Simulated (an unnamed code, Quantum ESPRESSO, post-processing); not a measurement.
# Gate doping of puckered SnSe, 1 layer, part 5 of 7

Aim: where the induced charge goes and how the bands change when puckered SnSe, 1 layer is doped by a gate.

Quantum ESPRESSO 7.5; plane-wave DFT, PBE, GBRV ultrasoft pseudopotentials; geometry by the unnamed code with PAW datasets.

So far. Step 7 (Ground state: charge -0.0755 e against a gate): The run needed 14 iterations to bring the estimated error under 1e-07 Ry. Step 8 (Density by pp.x): The density integrates to 40.076 electrons, as the 40.08 of the input ask.

### 11. SCF with pw.x: charge 0.0755 e against a gate

Contents of g2.in:

```
&control
  prefix = 'g2'
  outdir = './out'
  pseudo_dir = './pseudo'
  calculation = 'scf'
  tprnfor = .true.
  tefield = .true.
  dipfield = .true.
  gate = .true.
/
&system
  ibrav = 0
  nat = 4
  ntyp = 2
  ecutwfc = 40
  ecutrho = 200
  occupations = 'smearing'
  smearing = 'fd'
  degauss = 0.004
  edir = 3
  emaxpos = 0.221931
  eopreg = 0.01
  eamp = 0.0
  zgate = 0.233931
  block = .true.
  block_1 = 0.153265
  block_2 = 0.314597
  block_height = 2.0
  tot_charge = 0.0755
  nbnd = 26
/
&electrons
  conv_thr = 1e-07
  mixing_beta = 0.4
  electron_maxstep = 120
  mixing_mode = 'local-TF'
  startingpot = 'file'
/
ATOMIC_SPECIES
  Sn  118.7100  sn_pbe_v1.4.uspp.F.UPF
  Se  78.9710  se_pbe_v1.uspp.F.UPF
CELL_PARAMETERS angstrom
  4.42130445815727 0.00000000000000 0.00000000000000
  0.00000000000000 4.28063122222374 0.00000000000000
  0.00000000000000 0.00000000000000 24.79360000000000
ATOMIC_POSITIONS crystal
  Sn  0.028900785717 0.000000000000 0.444341746943
  Se  0.471098515365 0.500000000000 0.446252065996
  Se  0.971099420658 0.000000000000 0.553748175253
  Sn  0.528901278259 0.500000000000 0.555658011808
K_POINTS automatic
  8 8 1 0 0 0
```

Run with:

```bash
cp -r out/g1.save out/g2.save
OMP_NUM_THREADS=1 mpirun -n 4 pw.x -nk 4 -in g2.in > g2.out
```

Output:

```text
[banner, memory and clock lines left out]
Program PWSCF v.7.5 starts
[...]
Message from routine setup:
[...]
number of electrons       =        39.92
     number of Kohn-Sham states=           26
     kinetic-energy cutoff     =      40.0000  Ry
     charge density cutoff     =     200.0000  Ry
[...]
number of k points=    25  Fermi-Dirac smearing, width (Ry)=  0.0040
[...]
Dense  grid:   151183 G-vectors     FFT dimensions: (  40,  40, 216)
[...]
The initial density is read from file :
[...]
negative rho (up, down):  6.773E-04 0.000E+00
[...]
Starting wfcs are   26 randomized atomic wfcs
[...]
negative rho (up, down):  3.023E-03 0.000E+00
[...]
estimated scf accuracy    <       0.95986204 Ry
[...]
negative rho (up, down):  1.329E-02 0.000E+00
[...]
estimated scf accuracy    <       0.45076665 Ry
[...]
negative rho (up, down):  1.537E-02 0.000E+00
[...]
estimated scf accuracy    <       0.03169385 Ry
[...]
negative rho (up, down):  1.140E-02 0.000E+00
[...]
estimated scf accuracy    <       0.00940234 Ry
[...]
negative rho (up, down):  8.516E-03 0.000E+00
[...]
estimated scf accuracy    <       0.00210840 Ry
[...]
negative rho (up, down):  3.267E-03 0.000E+00
[...]
estimated scf accuracy    <       0.00146693 Ry
[...]
negative rho (up, down):  1.549E-03 0.000E+00
[...]
estimated scf accuracy    <       0.00132532 Ry
[...]
negative rho (up, down):  4.988E-04 0.000E+00
[...]
estimated scf accuracy    <       0.00084811 Ry
[...]
negative rho (up, down):  8.642E-04 0.000E+00
[...]
estimated scf accuracy    <       0.00070661 Ry
[...]
negative rho (up, down):  1.922E-03 0.000E+00
[...]
estimated scf accuracy    <       0.00070127 Ry
[...]
negative rho (up, down):  1.939E-03 0.000E+00
[...]
estimated scf accuracy    <       0.00010570 Ry
[...]
negative rho (up, down):  1.611E-03 0.000E+00
[...]
estimated scf accuracy    <       0.00009756 Ry
[...]
negative rho (up, down):  1.127E-03 0.000E+00
[...]
estimated scf accuracy    <       0.00000748 Ry
[...]
negative rho (up, down):  7.763E-04 0.000E+00
[...]
estimated scf accuracy    <       0.00000411 Ry
[...]
negative rho (up, down):  7.113E-04 0.000E+00
[...]
estimated scf accuracy    <       0.00000055 Ry
[...]
negative rho (up, down):  6.767E-04 0.000E+00
[...]
Total length         46.3846 bohr
[...]
estimated scf accuracy    <       0.00000014 Ry
[...]
negative rho (up, down):  6.908E-04 0.000E+00
[...]
Computed dipole along edir(3) :
[...]
Dipole                0.5495 Ry au,          1.3967 Debye
        Dipole field          0.0022 Ry au,
        Potential amp.       -0.2023 Ry
        Total length         46.3846 bohr
[...]
the Fermi energy is    -1.9895 ev
!    total energy              =    -401.37480165 Ry
     estimated scf accuracy    <       0.00000008 Ry
     smearing contrib. (-TS)   =      -0.00035699 Ry
     internal energy E=F+TS    =    -401.37444466 Ry
[...]
one-electron contribution =   -1610.09063083 Ry
     hartree contribution      =     814.60354793 Ry
     xc contribution           =    -145.22039071 Ry
     ewald contribution        =     534.26594129 Ry
     electric field correction =       0.00119831 Ry
     gate field correction     =       5.06588936 Ry
     convergence has been achieved in  17 iterations
     negative rho (up, down):  6.908E-04 0.000E+00
[...]
Total force =     0.005990     Total SCF correction =     0.001586
[...]
```

This step gave:

| Item | Value |
| --- | --- |
| Fermi energy | -1.990 eV |

### 12. Density by pp.x

Contents of g2.rho.in:

```
&inputpp
  prefix = 'g2'
  outdir = './out'
  filplot = 'g2.rho.dat'
  plot_num = 0
/
```

Run with:

```bash
OMP_NUM_THREADS=1 mpirun -n 4 pp.x -in g2.rho.in > g2.rho.out
```

Numbers from this step:

```
electrons by integration : 39.92 e
```

### 13. Electrostatic potential

The vacuum level is read from the electrostatic potential (plot_num = 11), averaged over planes.

Contents of g2.pot.in:

```
&inputpp
  prefix = 'g2'
  outdir = './out'
  filplot = 'g2.pot.dat'
  plot_num = 11
/
```

Run with:

```bash
OMP_NUM_THREADS=1 mpirun -n 4 pp.x -in g2.pot.in > g2.pot.out
```

### 14. Bands along a path: charge 0.0755 e against a gate

Contents of g2.bands.in:

```
&control
  prefix = 'g2.bands'
  outdir = './out'
  pseudo_dir = './pseudo'
  calculation = 'bands'
  tefield = .true.
  dipfield = .true.
  gate = .true.
/
&system
  ibrav = 0
  nat = 4
  ntyp = 2
  ecutwfc = 40
  ecutrho = 200
  occupations = 'smearing'
  smearing = 'fd'
  degauss = 0.004
  edir = 3
  emaxpos = 0.221931
  eopreg = 0.01
  eamp = 0.0
  zgate = 0.233931
  block = .true.
  block_1 = 0.153265
  block_2 = 0.314597
  block_height = 2.0
  tot_charge = 0.0755
  nbnd = 26
/
&electrons
  conv_thr = 1e-07
  mixing_beta = 0.4
  electron_maxstep = 120
  mixing_mode = 'local-TF'
/
ATOMIC_SPECIES
  Sn  118.7100  sn_pbe_v1.4.uspp.F.UPF
  Se  78.9710  se_pbe_v1.uspp.F.UPF
CELL_PARAMETERS angstrom
  4.42130445815727 0.00000000000000 0.00000000000000
  0.00000000000000 4.28063122222374 0.00000000000000
  0.00000000000000 0.00000000000000 24.79360000000000
ATOMIC_POSITIONS crystal
  Sn  0.028900785717 0.000000000000 0.444341746943
  Se  0.471098515365 0.500000000000 0.446252065996
  Se  0.971099420658 0.000000000000 0.553748175253
  Sn  0.528901278259 0.500000000000 0.555658011808
K_POINTS crystal_b
5
  0.0000000000 0.0000000000 0.0000000000 14
  0.5000000000 0.0000000000 0.0000000000 14
  0.5000000000 0.5000000000 0.0000000000 14
  0.0000000000 0.5000000000 0.0000000000 14
  0.0000000000 0.0000000000 0.0000000000 1
```

Run with:

```bash
cp -r out/g2.save out/g2.bands.save
cp out/g2.xml out/g2.bands.xml
OMP_NUM_THREADS=1 mpirun -n 4 pw.x -nk 4 -in g2.bands.in > g2.bands.out
```

Output:

```text
[banner, memory and clock lines left out]
Program PWSCF v.7.5 starts
[citation notice left out]

[...]
Message from routine setup:
[...]
bravais-lattice index     =            0
     lattice parameter (alat)  =       8.3551  a.u.
     unit-cell volume          =    3166.6089 (a.u.)^3
     number of atoms/cell      =            4
     number of atomic types    =            2
     number of electrons       =        39.92
     number of Kohn-Sham states=           26
     kinetic-energy cutoff     =      40.0000  Ry
     charge density cutoff     =     200.0000  Ry
     Exchange-correlation= SLA  PW   PBE  PBE
                           (   1   4   3   4   0   0   0)

[...]
PseudoPot. # 1 for Sn read from file:
     ./pseudo/sn_pbe_v1.4.uspp.F.UPF
     Pseudo is Ultrasoft + core correction, Zval = 14.0
     Generated by new atomic code, or converted to UPF format
     Using radial grid of  891 points,  6 beta functions with:
                l(1) =   0
                l(2) =   0
                l(3) =   1
                l(4) =   1
                l(5) =   2
                l(6) =   2
     Q(r) pseudized with  8 coefficients,  rinner =    1.350   1.350   1.350
                                                       1.350   1.350

     PseudoPot. # 2 for Se read from file:
     ./pseudo/se_pbe_v1.uspp.F.UPF
     Pseudo is Ultrasoft + core correction, Zval =  6.0
     Generated by new atomic code, or converted to UPF format
     Using radial grid of  877 points,  6 beta functions with:
                l(1) =   0
                l(2) =   0
                l(3) =   1
                l(4) =   1
                l(5) =   2
                l(6) =   2
     Q(r) pseudized with  8 coefficients,  rinner =    1.300   1.300   1.300
                                                       1.300   1.300

     atomic species   valence    mass     pseudopotential
     Sn               14.00   118.71000     Sn( 1.00)
     Se                6.00    78.97100     Se( 1.00)

      2 Sym. Ops. (no inversion) found ( 2 have fractional translation)

                                    s                        frac. trans.

      isym =  1     identity

 cryst.   s( 1) = (     1          0          0      )
                  (     0          1          0      )
                  (     0          0          1      )

 cart.    s( 1) = (  1.0000000  0.0000000  0.0000000 )
                  (  0.0000000  1.0000000  0.0000000 )
                  (  0.0000000  0.0000000  1.0000000 )

      isym =  2     inv. 180 deg rotation - cart. axis [0,1,0]

 cryst.   s( 2) = (     1          0          0      )
                  (     0         -1          0      )
                  (     0          0          1      )

 cart.    s( 2) = (  1.0000000  0.0000000  0.0000000 )
                  (  0.0000000 -1.0000000  0.0000000 )
                  (  0.0000000  0.0000000  1.0000000 )

[...]
number of k points=    57  Fermi-Dirac smearing, width (Ry)=  0.0040
[...]
Dense  grid:   151183 G-vectors     FFT dimensions: (  40,  40, 216)

     Smooth grid:   108313 G-vectors     FFT dimensions: (  36,  36, 192)

     Adding charged plate to compensate the charge of the system - add_gatefield
     see PRB 89, 245406 (2014), works only for 2D systems perpendicular to z
                                i.e. 3rd lattice vector is (0,0,c)

        prefactor of the potential in [Ha a.u.]:     0.007019
               position of the gate within cell:     0.23393
         ion-gate + gate-gate contribution to the total energy:     5.065889
                         gate-gate contribution:     0.004138

        Adding potential to prevent charge spilling into region of the gate
        Potential is linearly increased and decreased within the first/last eopreg of block_size
        block_size =  0.16133 in units of unit cell length
        block_height =  2.00000 in Ry

     The potential is recalculated from file :
     ./out/g2.bands.save/charge-density

     negative rho (up, down):  6.908E-04 0.000E+00

     Adding external electric field

     Computed dipole along edir(3) :
        Elec. dipole         -1.6830 Ry au,         -4.2778 Debye
        Ion. dipole          -1.6808 Ry au,         -4.2722 Debye
        Dipole                0.5495 Ry au,          1.3967 Debye
        Dipole field          0.0022 Ry au,

        Potential amp.       -0.2023 Ry
        Total length         46.3846 bohr

     Starting wfcs are   26 randomized atomic wfcs

     Band Structure Calculation
     Davidson diagonalization with overlap

     Computing kpt #:     1  of    15 on this pool

     Computing kpt #:     2  of    15 on this pool

     Computing kpt #:     3  of    15 on this pool

     Computing kpt #:     4  of    15 on this pool

     Computing kpt #:     5  of    15 on this pool
     c_bands:  1 eigenvalues not converged

     Computing kpt #:     6  of    15 on this pool

     Computing kpt #:     7  of    15 on this pool

     Computing kpt #:     8  of    15 on this pool

     Computing kpt #:     9  of    15 on this pool

     Computing kpt #:    10  of    15 on this pool

     Computing kpt #:    11  of    15 on this pool

     Computing kpt #:    12  of    15 on this pool

     Computing kpt #:    13  of    15 on this pool

     Computing kpt #:    14  of    15 on this pool

     Computing kpt #:    15  of    15 on this pool

     ethr =  2.50E-10,  avg # of iterations = 89.7

     End of band structure calculation

          k = 0.0000 0.0000 0.0000 ( 13571 PWs)   bands (ev):

   -23.1419 -23.1349 -23.1204 -23.1023 -23.0972 -23.0930 -23.0917 -23.0823
   -23.0618 -23.0593 -15.1594 -14.1390  -8.1200  -7.0985  -5.2407  -4.9212
    -4.8371  -3.6668  -3.6554  -2.4026  -0.1385   1.4113   1.9852   2.2635
     2.3645   2.6510

          k = 0.0357 0.0000 0.0000 ( 13547 PWs)   bands (ev):

   -23.1418 -23.1350 -23.1202 -23.1023 -23.0974 -23.0929 -23.0917 -23.0823
   -23.0618 -23.0594 -15.1543 -14.1387  -8.1398  -7.1228  -5.2402  -4.9000
    -4.8286  -3.6498  -3.6347  -2.4085  -0.1350   1.4247   1.9235   2.2727
     2.3155   2.6608

[...]
```

Numbers from this step:

- valence top, on the run's zero: -1.822 eV
- conduction bottom, on the run's zero: -0.8467 eV
- gap by band count: 0.9755 eV

Band numbers count within the set of bands kept for display. The electronic bands at the labelled points (eV, zero at the Fermi level; # counts the bands kept):

```tsv
point	#5	#6	#7	#8	#9	#10	#11	#12
Γ	-2.85	-1.68	-1.67	-0.41	1.85	3.40	3.97	4.25
halfway	-2.20	-1.45	-0.70	-0.59	2.09	2.25	2.94	3.32
X	-1.61	-1.57	-0.18	-0.14	1.52	1.57	2.32	2.37
halfway	-2.23	-2.22	-1.26	-1.23	2.79	2.85	3.65	3.70
S	-3.14	-3.13	-1.54	-1.53	3.43	3.54	4.95	4.97
halfway	-2.30	-2.29	-1.33	-1.30	2.72	2.75	3.59	3.66
Y	-1.68	-1.64	-0.33	-0.28	1.42	1.48	2.17	2.22
halfway	-2.26	-1.52	-0.69	-0.64	2.09	2.25	2.83	3.42
Γ	-2.85	-1.68	-1.67	-0.41	1.85	3.40	3.97	4.25
```

An edge by band count lies at the Fermi level or within reach of the smearing, so that band is partly filled.

Along this path the valence top lies near X and the conduction bottom near Y.

### 15. Induced charge

The planar mean by z:

```tsv
z (Å)	planar mean (e/Å³)
5.0	-1.1e-7
5.5	-4.0e-7
6.0	-1.6e-6
6.5	-6.4e-6
7.0	-2.5e-5
7.5	-9.2e-5
8.0	-2.1e-4
8.5	-4.7e-4
9.0	-0.00107
9.5	-0.00213
10.0	-0.00264
10.5	-9.6e-4
11.0	-1.3e-4
11.5	-1.4e-4
12.0	3.7e-5
12.5	2.5e-4
13.0	2.6e-4
13.5	-4.7e-4
14.0	-5.5e-4
14.5	1.6e-4
15.0	2.1e-4
15.5	9.1e-5
16.0	2.9e-5
16.5	7.6e-6
17.0	1.8e-6
17.5	3.4e-7
18.0	4.3e-8
```

Running integral, electrons below z against z:

```tsv
z (Å)	running integral, electrons below z (e/Å²)
5	-4.6e-8
6	-6.8e-7
7	-1.1e-5
8	-1.2e-4
9	-7.0e-4
10	-0.00284
11	-0.00391
12	-0.00399
13	-0.00375
14	-0.00416
15	-0.00409
16	-0.00400
17	-0.00399
18	-0.00399
19	-0.00399
20	-0.00399
21	-0.00399
22	-0.00399
23	-0.00399
24	-0.00399
```

### 16. SCF with pw.x: charge -0.1888 e against a gate

g3.in, as its differences from the input of step 11:

```diff
@@ -1,3 +1,3 @@
 &control
-  prefix = 'g2'
+  prefix = 'g3'
   outdir = './out'
@@ -28,3 +28,3 @@
   block_height = 2.0
-  tot_charge = 0.0755
+  tot_charge = -0.1888
   nbnd = 26
```

Run with:

```bash
cp -r out/g2.save out/g3.save
OMP_NUM_THREADS=1 mpirun -n 4 pw.x -nk 4 -in g3.in > g3.out
```

Output:

```text
[banner, memory and clock lines left out]
Program PWSCF v.7.5 starts
[...]
Message from routine setup:
[...]
number of electrons       =        40.19
     number of Kohn-Sham states=           26
     kinetic-energy cutoff     =      40.0000  Ry
     charge density cutoff     =     200.0000  Ry
[...]
number of k points=    25  Fermi-Dirac smearing, width (Ry)=  0.0040
[...]
Dense  grid:   151183 G-vectors     FFT dimensions: (  40,  40, 216)
[...]
The initial density is read from file :
[...]
negative rho (up, down):  6.954E-04 0.000E+00
[...]
Starting wfcs are   26 randomized atomic wfcs
[...]
negative rho (up, down):  3.194E-02 0.000E+00
[...]
estimated scf accuracy    <       5.46454982 Ry
[...]
negative rho (up, down):  4.849E-02 0.000E+00
[...]
estimated scf accuracy    <       1.16989187 Ry
[...]
negative rho (up, down):  5.511E-02 0.000E+00
[...]
estimated scf accuracy    <       0.17185499 Ry
[...]
negative rho (up, down):  4.801E-02 0.000E+00
[...]
estimated scf accuracy    <       0.01227644 Ry
[...]
negative rho (up, down):  4.289E-02 0.000E+00
[...]
estimated scf accuracy    <       0.00837084 Ry
[...]
negative rho (up, down):  3.681E-02 0.000E+00
[...]
estimated scf accuracy    <       0.00580837 Ry
[...]
negative rho (up, down):  2.123E-02 0.000E+00
[...]
estimated scf accuracy    <       0.00265761 Ry
[...]
negative rho (up, down):  1.562E-02 0.000E+00
[...]
estimated scf accuracy    <       0.00216480 Ry
[...]
negative rho (up, down):  1.189E-02 0.000E+00
[...]
estimated scf accuracy    <       0.00138276 Ry
[...]
negative rho (up, down):  7.663E-03 0.000E+00
[...]
estimated scf accuracy    <       0.00048684 Ry
[...]
negative rho (up, down):  5.325E-03 0.000E+00
[...]
estimated scf accuracy    <       0.00017594 Ry
[...]
negative rho (up, down):  3.300E-03 0.000E+00
[...]
estimated scf accuracy    <       0.00007004 Ry
[...]
negative rho (up, down):  2.548E-03 0.000E+00
[...]
estimated scf accuracy    <       0.00001740 Ry
[...]
negative rho (up, down):  1.310E-03 0.000E+00
[...]
estimated scf accuracy    <       0.00001613 Ry
[...]
negative rho (up, down):  7.248E-04 0.000E+00
[...]
estimated scf accuracy    <       0.00000417 Ry
[...]
negative rho (up, down):  6.944E-04 0.000E+00
[...]
estimated scf accuracy    <       0.00000130 Ry
[...]
negative rho (up, down):  6.993E-04 0.000E+00
[...]
estimated scf accuracy    <       0.00000069 Ry
[...]
negative rho (up, down):  6.677E-04 0.000E+00
[...]
Total length         46.3846 bohr
[...]
estimated scf accuracy    <       0.00000021 Ry
[...]
negative rho (up, down):  6.529E-04 0.000E+00
[...]
Computed dipole along edir(3) :
[...]
Dipole               -1.3753 Ry au,         -3.4957 Debye
        Dipole field         -0.0055 Ry au,
        Potential amp.        0.5063 Ry
        Total length         46.3846 bohr
[...]
the Fermi energy is     0.1949 ev
!    total energy              =    -416.73067425 Ry
     estimated scf accuracy    <       0.00000005 Ry
     smearing contrib. (-TS)   =      -0.00093273 Ry
     internal energy E=F+TS    =    -416.72974152 Ry
[...]
one-electron contribution =   -1614.37176053 Ry
     hartree contribution      =     821.30388681 Ry
     xc contribution           =    -145.33968713 Ry
     ewald contribution        =     534.26594129 Ry
     electric field correction =       0.00750603 Ry
     gate field correction     =     -12.59562799 Ry
     convergence has been achieved in  19 iterations
     negative rho (up, down):  6.529E-04 0.000E+00
[...]
Total force =     0.014080     Total SCF correction =     0.001126
[...]
```

Numbers from this step:

```
Fermi energy : 0.1949 eV
```

### 17. Density by pp.x

Contents of g3.rho.in:

```
&inputpp
  prefix = 'g3'
  outdir = './out'
  filplot = 'g3.rho.dat'
  plot_num = 0
/
```

Run with:

```bash
OMP_NUM_THREADS=1 mpirun -n 4 pp.x -in g3.rho.in > g3.rho.out
```

Numbers from this step:

| Item | Value |
| --- | --- |
| electrons by integration | 40.19 e |

### 18. Electrostatic potential

Contents of g3.pot.in:

```
&inputpp
  prefix = 'g3'
  outdir = './out'
  filplot = 'g3.pot.dat'
  plot_num = 11
/
```

Run with:

```bash
OMP_NUM_THREADS=1 mpirun -n 4 pp.x -in g3.pot.in > g3.pot.out
```

Each curve counts from the Fermi level of its own run.

The runs together. Table of potential energy by z:

```tsv
z (Å)	4.0×10¹³ electrons per cm² (eV)	4.0×10¹³ holes per cm² (eV)	1.00×10¹⁴ electrons per cm² (eV)
0	3.28	4.55	3.20
1	3.28	4.55	3.20
2	3.28	4.55	3.20
3	3.28	4.55	3.20
4	25.2	26.5	25.2
5	30.5	31.8	30.4
6	27.7	34.4	23.8
7	28.5	33.7	25.6
8	1.97	5.74	0.208
9	2.52	4.90	1.75
10	0.203	1.64	0.0259
11	-16.9	-15.7	-17.0
12	-0.910	0.330	-0.996
13	-3.88	-2.66	-3.96
14	-14.6	-13.4	-14.7
15	1.61	2.86	1.52
16	3.18	4.45	3.10
17	3.27	4.54	3.19
18	3.28	4.55	3.20
19	3.28	4.55	3.20
20	3.28	4.55	3.20
21	3.28	4.55	3.20
22	3.28	4.55	3.20
23	3.28	4.55	3.20
24	3.28	4.55	3.20
```

(Part 5 of 7 ends here.)

[Logs are printed without paths, hosts, clocks, repeated set-up lines and the standing remarks that a program may print on its own settings, such as how far it seeks lower states.]

[Hosts, paths, dates, database ids (printed as entryN), source tags and the programs' standing remarks are cut or masked in the printed files.]

[Maps of the electrostatic potential energy from the unnamed code leave out the sawtooth potential of an applied field or a dipole correction, so their vacuum need not be flat; planar profiles and work functions include it.]
